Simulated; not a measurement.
# Simulated STM of In2S2, 2 layers, AA', part 2 of 4

Wanted: filled- and empty-state images of In2S2, 2 layers, AA'.

Plane-wave DFT, PBE-D3(BJ), built-in PAW (the session's first sound run).

So far. Step 2 (Relaxation): The lattice constant a goes from 3.900 to 3.877 Å.

## Step 3: Band densities for the images

This step: plane-wave DFT, PBE-D3(BJ), built-in PAW; Tersoff-Hamann images.

In the Tersoff-Hamann model the current follows the density of the states between the Fermi level and the bias, at the tip's place. That density is a faint tail, so the mesh is dense, empty bands are added and converged tightly, and narrow windows give the spectrum.

The cell differs from the one that the last finished run ended in (c 57.025 → 30.283 Å).

Contents of input.yaml:

```yaml
crystal:
  lattice:
    - [3.876940951, 0.0, 0.0]
    - [-1.9384704755, 3.3575293526, 0.0]
    - [0.0, 0.0, 30.2827764649]
  atoms:
    - { symbol: S, position: [0.3333333333, 0.6666666667, 0.280687605] }
    - { symbol: In, position: [0.0, 0.0, 0.3200539588] }
    - { symbol: In, position: [0.0, 0.0, 0.4124309219] }
    - { symbol: S, position: [0.3333333333, 0.6666666667, 0.4515515161] }
    - { symbol: S, position: [0.0, 0.0, 0.5484484839] }
    - { symbol: In, position: [0.3333333333, 0.6666666667, 0.5875690781] }
    - { symbol: In, position: [0.3333333333, 0.6666666667, 0.6799460412] }
    - { symbol: S, position: [0.0, 0.0, 0.719312395] }
kpoints:
  mp_grid: { grid: [18, 18, 1] }
hamiltonian:
  xc: pbe
  dispersion: d3bj
scf:
  occupations: { method: fermi_dirac, width: 0.05 }
  convergence: { dr2_threshold: 1.0e-09 }
  n_extra_bands: 15
efield:
  axis: 3
  dipole_correction: true
  ramp_position: 0.97
  ramp_width: 0.06
output:
  band_densities:
    - { e_range: [-1.0, 0] }
    - { e_range: [-1.5, 0] }
    - { e_range: [-2.5, 0] }
    - { e_range: [0, 1.0] }
    - { e_range: [0, 1.5] }
    - { e_range: [0, 2.5] }
    - { e_range: [-3.0, -2.8] }
    - { e_range: [-2.8, -2.6] }
    - { e_range: [-2.6, -2.4] }
    - { e_range: [-2.4, -2.2] }
    - { e_range: [-2.2, -2.0] }
    - { e_range: [-2.0, -1.8] }
    - { e_range: [-1.8, -1.6] }
    - { e_range: [-1.6, -1.4] }
    - { e_range: [-1.4, -1.2] }
    - { e_range: [-1.2, -1.0] }
    - { e_range: [-1.0, -0.8] }
    - { e_range: [-0.8, -0.6] }
    - { e_range: [-0.6, -0.4] }
    - { e_range: [-0.4, -0.2] }
    - { e_range: [-0.2, 0.0] }
    - { e_range: [0.0, 0.2] }
    - { e_range: [0.2, 0.4] }
    - { e_range: [0.4, 0.6] }
    - { e_range: [0.6, 0.8] }
    - { e_range: [0.8, 1.0] }
    - { e_range: [1.0, 1.2] }
    - { e_range: [1.2, 1.4] }
    - { e_range: [1.4, 1.6] }
    - { e_range: [1.6, 1.8] }
    - { e_range: [1.8, 2.0] }
    - { e_range: [2.0, 2.2] }
    - { e_range: [2.2, 2.4] }
    - { e_range: [2.4, 2.6] }
    - { e_range: [2.6, 2.8] }
    - { e_range: [2.8, 3.0] }
  band_residual_tolerance: 0.0001
  dos: { projected: true, e_range: [-5, 4] }
  write_potential: true
  write_density: true
  volumetric_format: npy
```

Launch:

```bash
$ dft run input.yaml --threads 4 --pin off --max-ram 6144MiB --backend cpu --events-out ev --progress --plain --runs-dir out
```

Numbers of over 12 decimals in the logs are rounded to 6 here.

What it wrote:

```text
[...]
Crystal: 8 atoms, lattice volume = 394.189 Å³
Basis set: ecut = 420 eV, 7769 PW (Γ)
Bands: 53, of which v1, the nominal top of the filled ones, is band 38 counted from 1 (37 counted from 0)
Symmetry: 6 space group operations
k-points: 37 of 324 (time reversal used)
[...]
SCF iter   1: F=—  HF=-26005.781477 eV  |F-HF|=—  |Δ(HF+E_count)|=         —  Δρ=1.48e-3  dr2=5.47e-2  ethr=1.77e-3  p=0.000 e·Å  D=6.81e-14 V/Å  ΔV_dip=-0.00 eV  dr2_dipole=4.68e-10  V_vac-E_F(+/−)=5.38/5.38 eV  ⟨swp⟩=7.9  Hψ=9369  notcnv=0  defer=107
efield: sawtooth ramp at fractional position 0.9700 (set: `efield.ramp_position`, or a place that a band, a saddle search or an elastic batch's reference lends), width 0.0600; the density the first Hamiltonian is built on has a dipole p = 0.000 e·Å; the dipole correction subtracts the counter field D = 6.81e-14 V/Å, which shifts the + side's vacuum level by -0.00 eV against the − side's; the planar-averaged density in the ramp window peaks in size at 1.1e-5 e/Å³
[...]
SCF iter   2: F=—  HF=-26005.785827 eV  |F-HF|=—  |Δ(HF+E_count)|=   4.35e-3  Δρ=1.31e-3  dr2=7.43e-2  ethr=7.20e-5  p=0.000 e·Å  D=5.07e-6 V/Å  ΔV_dip=-0.00 eV  dr2_dipole=2.07e-9  V_vac-E_F(+/−)=5.18/5.18 eV  ⟨swp⟩=2.6  Hψ=3384  notcnv=0  defer=331
[...]
SCF iter  11: F=-26005.778753 eV  HF=-26005.778753 eV  |F-HF|=9.46e-11  |Δ(HF+E_count)|=  7.79e-10  Δρ=1.31e-7  dr2=2.04e-10  ethr=1.32e-12  p=-0.000 e·Å  D=-7.69e-7 V/Å  ΔV_dip=0.00 eV  dr2_dipole=7.13e-11  V_vac-E_F(+/−)=5.34/5.34 eV  ⟨swp⟩=4.6  Hψ=4634  notcnv=0
SCF 1 converged in 11 iterations: F = -26005.778753 eV  dr2 = 2.04e-10
[...]
WARN: The output density's exchange-correlation potential varies sharply where the density is thin. Do not read a vacuum level from v_tot or v_xc, or from such a field of the output density. On a cell that repeats whose density bears no net charge and no dipole along the vacuum's axis use v_es (v_loc + v_h of the components); under efield.dipole_correction with no amplitude use v_es + v_field, which holds any externa [...]
SCF converged after 11 iterations
Free energy (F): -26005.778753 eV
[...]
Internal energy: -26005.778753 eV  (E = F + TS)
E sigma→0 (E₀):  -26005.778753 eV
Entropy (-TS):   -0.000000 eV (-0.000 meV/atom)
Fermi energy:    1.144181 eV
Dipole field:    D = 0.000007 V/Å  (p = 0.000016 e·Å, saw-weighted, corrected)
Work function:   Φ+ = 5.3433 eV   Φ− = 5.3435 eV
Levels:          The Fermi level and band energies are counted from a zero that moves with the ramp; work functions are not
[...]
--- Band table (eV; the first three rows and the last of 37) ---
  k-point 0: bands = [... 34 lower, -0.5663, -0.5663, -0.3315, 0.3302, 1.7561, 2.3061, 3.3190, 3.4033, ... 11 higher]
  k-point 1: bands = [... 34 lower, -0.6383, -0.5962, -0.2317, 0.3516, 1.9280, 2.4161, 3.4755, 3.5629, ... 11 higher]
  k-point 2: bands = [... 34 lower, -0.7325, -0.6811, -0.1355, 0.3662, 2.3050, 2.6683, 3.8369, 3.9349, ... 11 higher]
  k-point 36: bands = [... 34 lower, -1.3756, -1.3756, -0.7373, -0.7373, 2.6672, 2.9191, 3.6080, 3.6080, ... 11 higher]
--- Band densities, each state counted as filled ---
  window                                       electrons  max residual (eV)  cut levels
  e_range: [-1, 0]                              0.450617             2.1e-6           0
  e_range: [-1.5, 0]                            2.234568             2.1e-6           0
  e_range: [-2.5, 0]                            8.049383             2.2e-6           0
  e_range: [0, 1]                               0.043210             2.0e-5           0
  e_range: [0, 1.5]                             0.567901             2.2e-5           0
  e_range: [0, 2.5]                             7.185185             2.2e-5           0
  e_range: [-3, -2.8]                           1.913580             2.0e-6           0
  e_range: [-2.8, -2.6]                         1.925926             1.7e-6           0
  e_range: [-2.6, -2.4]                         2.543210             1.7e-6           0
  e_range: [-2.4, -2.2]                         1.296296             1.7e-6           0
  e_range: [-2.2, -2]                           0.870370             2.2e-6           0
  e_range: [-2, -1.8]                           1.148148             2.2e-6           0
  e_range: [-1.8, -1.6]                         0.833333             2.1e-6           0
  e_range: [-1.6, -1.4]                         0.598765             2.0e-6           0
  e_range: [-1.4, -1.2]                         0.851852             1.9e-6           0
  e_range: [-1.2, -1]                           0.666667             1.8e-6           0
  e_range: [-1, -0.8]                           0.265432             2.1e-6           0
  e_range: [-0.8, -0.6]                         0.185185             2.1e-6           0
  e_range: [-0.6, -0.4]                         0.000000                  -           0
  e_range: [-0.4, -0.2]                         0.000000                  -           0
  e_range: [-0.2, 0]                            0.000000                  -           0
  e_range: [0, 0.2]                             0.000000                  -           0
  e_range: [0.2, 0.4]                           0.000000                  -           0
  e_range: [0.4, 0.6]                           0.000000                  -           0
  e_range: [0.6, 0.8]                           0.043210             2.0e-5           0
  e_range: [0.8, 1]                             0.000000                  -           0
  e_range: [1, 1.2]                             0.080247             2.0e-5           0
  e_range: [1.2, 1.4]                           0.277778             2.2e-5           0
  e_range: [1.4, 1.6]                           0.679012             2.1e-5           0
  e_range: [1.6, 1.8]                           1.308642             2.2e-5           0
  e_range: [1.8, 2]                             1.611111             2.2e-5           0
  e_range: [2, 2.2]                             1.450617             2.2e-5           0
  e_range: [2.2, 2.4]                           1.228395             2.0e-5           0
  e_range: [2.4, 2.6]                           0.617284             2.0e-5           0
  e_range: [2.6, 2.8]                           0.370370             2.2e-5           0
  e_range: [2.8, 3]                             0.185185             2.2e-5           0
```

The job ended after 38 s (4 threads of Arm Neoverse V1, shared host; peak memory 1.2 GiB).

The column dr2 measures how far the density is from self-consistency, as an energy; F and HF (Harris–Foulkes) agree once it is small.

This step gave:

```yaml
dipole_along_the_normal: 1.60e-5 e·Å
decay_constant_at_minus_1_v: 1.267 Å⁻¹
decay_constant_at_minus_1p5_v: 1.330 Å⁻¹
decay_constant_at_minus_2p5_v: 1.387 Å⁻¹
decay_constant_at_plus_1_v: 1.053 Å⁻¹
decay_constant_at_plus_1p5_v: 1.046 Å⁻¹
decay_constant_at_plus_2p5_v: 1.079 Å⁻¹
```

Tip height over the top atom over a1 and a2. Constant current at the density 1.213e-05 e/Å^3, sample bias +1.5 V.

Ten even steps from '_' (3.39 Å) to '@' (3.61 Å):
```
@@@@@@@@%%####**++====----------====++**####%%@@@@@@@@
@@@@@@%%%%##**++++==------------==++++**##%%%%@@@@@@@@
@@@@%%%%##****++====----------====++****##%%%%@@@@@@@@
%%%%%%##****++++==------------==++++****##%%%%%%@@@@@@
%%####****++++====----------====++++****####%%%%%%%%%%
####****++++====------------====++++****##############
****++++++====--------------====++++++******########**
++++++======----------------======++++++**************
========----------------------========++++++++++++++++
====----------------------------======================
------------------------------------------------------
----------------------------------::::::::::::::::::--
::--------------------------::::::::::::::::::::::::::
::--------========--------::::::..................::::
------==============------::::......________......::::
--======++++++++======----::....______________....::--
====++++++++++++++====--::::....____________....::::--
==++++********++++====--::::..______________..::::--==
++**************++++==--::::..____________..::::--==++
**############****++==--::::..__________..::::--==++**
####%%%%%%####****++==--::::..________..::::--==++****
%%%%%%%%%%%%####**++==--::::....__....::::--==++**####
%%@@@@@@%%%%####**++==--::::........::::--==++**####%%
@@@@@@@@@@%%####**++==--::::......::::--==++**####%%@@
@@@@@@@@@@%%####**++==--::::::::::::--==++**####%%@@@@
@@@@@@@@@@%%##****++==----::::::----==++****##%%@@@@@@
@@@@@@@@%%%%##**++====----::::----====++**##%%%%@@@@@@
```
Columns: a1 from 0 to 0.963; rows upwards: a2 from 0 to 0.963.

Tip height over the top atom over a1 and a2. Constant current at the density 1.849e-06 e/Å^3, sample bias +1 V.

Values in Å, 12 rows by 16 columns, each cell a mean:
```
3.554 3.549 3.539 3.524 3.510 3.496 3.485 3.480 3.481 3.488 3.501 3.515 3.530 3.543 3.551 3.555
3.543 3.535 3.524 3.510 3.497 3.487 3.480 3.480 3.484 3.494 3.507 3.519 3.532 3.541 3.546 3.547
3.525 3.516 3.506 3.495 3.486 3.480 3.477 3.480 3.486 3.495 3.506 3.516 3.525 3.530 3.532 3.531
3.504 3.498 3.490 3.483 3.478 3.476 3.476 3.480 3.485 3.492 3.500 3.506 3.511 3.513 3.513 3.510
3.486 3.483 3.480 3.478 3.477 3.477 3.477 3.479 3.482 3.485 3.488 3.491 3.492 3.492 3.491 3.489
3.478 3.480 3.481 3.482 3.482 3.482 3.481 3.479 3.478 3.476 3.475 3.475 3.475 3.475 3.476 3.477
3.482 3.487 3.491 3.493 3.492 3.490 3.485 3.479 3.473 3.468 3.464 3.462 3.463 3.466 3.471 3.476
3.496 3.503 3.507 3.508 3.504 3.498 3.489 3.479 3.470 3.462 3.458 3.457 3.460 3.468 3.477 3.486
3.517 3.523 3.525 3.523 3.516 3.506 3.493 3.480 3.469 3.461 3.458 3.461 3.469 3.481 3.494 3.506
3.537 3.541 3.540 3.533 3.523 3.510 3.494 3.480 3.470 3.464 3.466 3.473 3.485 3.501 3.515 3.527
3.551 3.551 3.547 3.537 3.524 3.509 3.493 3.480 3.472 3.471 3.477 3.488 3.503 3.520 3.534 3.544
3.557 3.554 3.547 3.534 3.519 3.504 3.489 3.480 3.476 3.480 3.490 3.504 3.519 3.535 3.547 3.554
```
Columns: a1 from 0 to 0.963; rows upwards: a2 from 0 to 0.963.

Tip height over the top atom over a1 and a2. Constant current at the density 7.319e-05 e/Å^3, sample bias +2.5 V.

Ten even steps from '0' (3.42 Å) to '9' (3.60 Å):
```
999987654432222234456789999
999877654322112234567789999
998776543221112234567789999
887765432211112234567788999
877654322100012234567788888
766543211000011234566777777
655432110000011234556677776
544322100000012234455666665
443221000000012234455555555
332210000000012233444555444
222110000000112223344444433
221110000001112223333333332
221111111111122222222222222
222222112222222222222222222
222222222222222222222222222
233333333332222211111112222
344444444433322211111122233
445555554443322211111222334
556666655544322211112223445
667777665544322211122234455
777777766554322211222345566
888888776554322212223455677
899988776554322222234556778
999998776544322222344567789
999998776543322223345677899
999998765543222223455678999
999988765432222223456788999
```
Columns: a1 from 0 to 0.963; rows upwards: a2 from 0 to 0.963.

Tip height over the top atom over a1 and a2. Constant current at the density 2.283e-05 e/Å^3, sample bias -2.5 V.

Values in Å, 12 rows by 16 columns, each cell a mean:
```
3.68 3.67 3.63 3.58 3.53 3.46 3.40 3.37 3.38 3.42 3.49 3.55 3.60 3.65 3.67 3.69
3.65 3.62 3.58 3.52 3.46 3.40 3.35 3.35 3.38 3.44 3.51 3.56 3.61 3.64 3.66 3.66
3.59 3.55 3.50 3.44 3.38 3.33 3.31 3.33 3.38 3.44 3.50 3.55 3.59 3.61 3.62 3.61
3.51 3.47 3.42 3.36 3.32 3.29 3.30 3.33 3.38 3.43 3.49 3.52 3.55 3.56 3.56 3.54
3.43 3.39 3.36 3.32 3.30 3.30 3.31 3.34 3.38 3.42 3.45 3.47 3.49 3.49 3.48 3.46
3.38 3.37 3.36 3.35 3.35 3.35 3.36 3.37 3.38 3.39 3.41 3.41 3.42 3.42 3.41 3.40
3.40 3.41 3.42 3.43 3.43 3.42 3.41 3.39 3.38 3.37 3.37 3.36 3.37 3.37 3.38 3.39
3.48 3.50 3.51 3.51 3.50 3.48 3.45 3.42 3.39 3.36 3.34 3.34 3.35 3.38 3.41 3.44
3.56 3.58 3.59 3.58 3.56 3.53 3.48 3.44 3.39 3.36 3.35 3.36 3.39 3.44 3.49 3.53
3.63 3.64 3.64 3.62 3.59 3.55 3.49 3.44 3.39 3.36 3.37 3.41 3.46 3.52 3.56 3.60
3.67 3.68 3.66 3.64 3.59 3.54 3.48 3.42 3.39 3.38 3.41 3.46 3.52 3.58 3.62 3.66
3.69 3.68 3.66 3.62 3.57 3.52 3.45 3.40 3.38 3.40 3.45 3.51 3.57 3.63 3.66 3.68
```
Columns: a1 from 0 to 0.963; rows upwards: a2 from 0 to 0.963.

Density over a1 and a2. Constant height 3.5 Å over the top atom, sample bias +2.5 V.

Ten even steps from '0' (6.19 × 1e-5 e/Å³) to '9' (9.17 × 1e-5 e/Å³):
```
999877654321111123456778999
998876543221111223456788999
988765432211111223456788999
877654322110011223456778888
776543221100011223456777887
665432210000001223456677777
554322100000001223455666666
443221000000001223445555555
332211000000011223344455444
322110000000011223334444433
211100000000011122333333332
111100000000111122222222222
111111000111111112222222211
111111111111111111111111111
112222222221111111111111111
222222222222211111111111112
333333333332221111111111222
344444444333221111111112233
455555554433221111111122334
566666655443221111111223445
677777665443221111112234456
778877765543221111122345567
888887765543221111223455677
999988765443221112234456788
999988765433211112334567889
999987765432211122345677899
999987654332111123345678999
```
Columns: a1 from 0 to 0.963; rows upwards: a2 from 0 to 0.963.

The local density of states 4 A over the top atom by energy, zero at the Fermi level of the run, which the smearing sets inside the gap; values in e/(Å³ eV):

```csv
energy (eV),mean over the cell,over S (atom 8),over In (atom 7)
-2.90,2.9e-6,5.4e-6,1.9e-6
-2.70,2.8e-6,5.6e-6,1.5e-6
-2.30,1.3e-6,1.7e-6,1.1e-6
-2.10,6.9e-7,9.7e-7,4.4e-7
-1.70,7.5e-7,1.6e-6,2.1e-7
-1.50,1.1e-6,2.7e-6,2.5e-7
-1.30,6.5e-6,1.0e-5,4.6e-6
-0.90,3.4e-6,4.9e-6,2.7e-6
-0.70,4.8e-6,6.1e-6,4.3e-6
-0.50,0,0,0
-0.10,0,0,0
0.10,0,0,0
0.50,0,0,0
0.70,3.2e-6,3.5e-6,3.1e-6
0.90,0,0,0
1.30,4.8e-6,6.7e-6,4.5e-6
1.50,1.6e-5,1.9e-5,1.5e-5
1.70,2.4e-5,3.1e-5,2.0e-5
2.10,1.9e-5,2.4e-5,1.5e-5
2.30,1.8e-5,1.9e-5,1.9e-5
2.70,1.6e-5,1.5e-5,1.6e-5
2.90,8.7e-6,8.1e-6,8.9e-6
```

States from -1 to 0 eV. Table of planar mean of the window's density by height over the top atom:

```csv
height over the top atom (Å),planar mean of the window's density (e/Å³)
1.50,7.1e-4
1.75,4.0e-4
2.00,2.2e-4
2.25,1.2e-4
2.50,6.8e-5
2.75,3.7e-5
3.00,2.0e-5
3.25,1.1e-5
3.50,5.8e-6
3.75,3.1e-6
4.00,1.7e-6
4.25,8.7e-7
4.50,4.6e-7
4.75,2.4e-7
5.00,1.3e-7
5.25,6.7e-8
5.50,3.5e-8
5.75,1.8e-8
6.00,9.7e-9
6.25,5.1e-9
6.50,2.6e-9
6.75,1.4e-9
```

Projected DOS per atom over height of the atomic layer and energy from the Fermi level. Layers: S In In S S In In S from below.

Values in states/eV, 22 rows by 8 columns, each cell a mean:
```
0.31 1.09 1.05 0.29 0.29 1.05 1.09 0.31
0.16 0.43 0.43 0.15 0.15 0.43 0.43 0.16
0.06 0.24 0.24 0.07 0.07 0.24 0.24 0.06
0.23 0.51 0.52 0.24 0.24 0.52 0.51 0.23
0.64 1.03 1.01 0.64 0.64 1.01 1.03 0.64
0.64 0.97 0.94 0.63 0.63 0.94 0.97 0.64
0.13 0.17 0.22 0.14 0.14 0.22 0.17 0.13
0.02 0.02 0.02 0.02 0.02 0.02 0.02 0.02
0.00 0.00 0.00 0.00 0.00 0.00 0.00 0.00
0.00 0.00 0.00 0.00 0.00 0.00 0.00 0.00
0.00 0.00 0.00 0.00 0.00 0.00 0.00 0.00
0.16 0.05 0.05 0.19 0.19 0.05 0.05 0.16
0.58 0.23 0.25 0.57 0.57 0.25 0.23 0.58
0.48 0.40 0.39 0.52 0.52 0.39 0.40 0.48
1.00 0.33 0.36 0.76 0.76 0.36 0.33 1.00
1.59 0.23 0.36 2.00 2.00 0.36 0.23 1.59
2.36 0.51 0.39 1.72 1.72 0.39 0.51 2.36
1.47 0.49 0.39 1.34 1.34 0.39 0.49 1.47
0.93 0.48 0.43 0.87 0.87 0.43 0.48 0.93
0.63 0.38 0.51 1.09 1.09 0.51 0.38 0.63
0.28 0.16 0.16 0.35 0.35 0.16 0.16 0.28
0.18 0.10 0.10 0.18 0.18 0.10 0.10 0.18
```
Columns: height of the atomic layer (Å) from 8.5 to 21.8 (not evenly spaced); rows upwards: energy from the Fermi level (eV) from -4.97 to 3.92.

Band density in the ca plane at fractional y = 0.667, with atoms of S and In within 0.2 Å of it.

Values in units of 1e-2 Å⁻³, 6 rows by 16 columns, each cell a mean:
```
0.0 0.0 0.0 0.0 0.0 0.0 0.0 0.0 0.0 0.3 0.3 0.1 0.0 0.0 0.1 0.1
0.0 0.0 0.0 0.0 0.0 0.0 0.1 0.0 0.0 0.2 0.2 0.1 0.0 0.0 0.1 0.1
0.0 0.0 0.0 0.0 0.0 0.0 0.3 0.3 0.4 0.1 0.1 0.2 0.4 0.6 0.1 0.0
0.0 0.0 0.0 0.0 0.0 0.1 1.1 1.2 1.6 0.0 0.0 0.8 1.7 3.0 0.3 0.0
0.0 0.0 0.0 0.0 0.0 0.1 0.9 0.9 1.2 0.0 0.0 0.6 1.3 2.3 0.2 0.0
0.0 0.0 0.0 0.0 0.0 0.0 0.2 0.2 0.2 0.1 0.1 0.1 0.2 0.3 0.1 0.0
```
Columns run along c (16.0 Å, from fractional 0.04 to 0.56 of the cell), rows up along a (3.9 Å). Atoms in or near the plane, at fractional coordinates: S at (0.28, 0.33), S at (0.45, 0.33).

Band density in the ca plane at fractional y = 0.667, with atoms of S and In within 0.2 Å of it.

Values in units of 1e-2 Å⁻³, 6 rows by 16 columns, each cell a mean:
```
0.0 0.0 0.0 0.0 0.0 0.0 0.1 0.1 0.2 1.3 1.7 0.6 0.2 0.1 0.5 0.8
0.0 0.0 0.0 0.0 0.0 0.0 0.2 0.3 0.2 1.1 1.5 0.5 0.3 0.3 0.4 0.6
0.0 0.0 0.0 0.0 0.0 0.1 1.5 1.9 1.7 0.4 0.5 0.8 2.1 2.5 0.5 0.3
0.0 0.0 0.0 0.0 0.0 0.3 5.3 5.8 7.0 0.3 0.1 2.5 6.2 9.6 1.1 0.2
0.0 0.0 0.0 0.0 0.0 0.2 4.2 4.8 5.4 0.3 0.2 2.0 5.2 7.5 0.9 0.2
0.0 0.0 0.0 0.0 0.0 0.1 0.9 1.1 0.9 0.6 0.8 0.5 1.2 1.4 0.4 0.3
```
Columns run along c (16.0 Å, from fractional 0.04 to 0.56 of the cell), rows up along a (3.9 Å). Atoms in or near the plane, at fractional coordinates: S at (0.28, 0.33), S at (0.45, 0.33).

(Part 2 of 4 ends here.)

[Logs are printed without paths, hosts, clocks, repeated set-up lines and the standing remarks that a program may print on its own settings, such as how far it seeks lower states.]

[Hosts, paths, dates, database ids (printed as entryN), source tags and the programs' standing remarks are cut or masked in the printed files.]
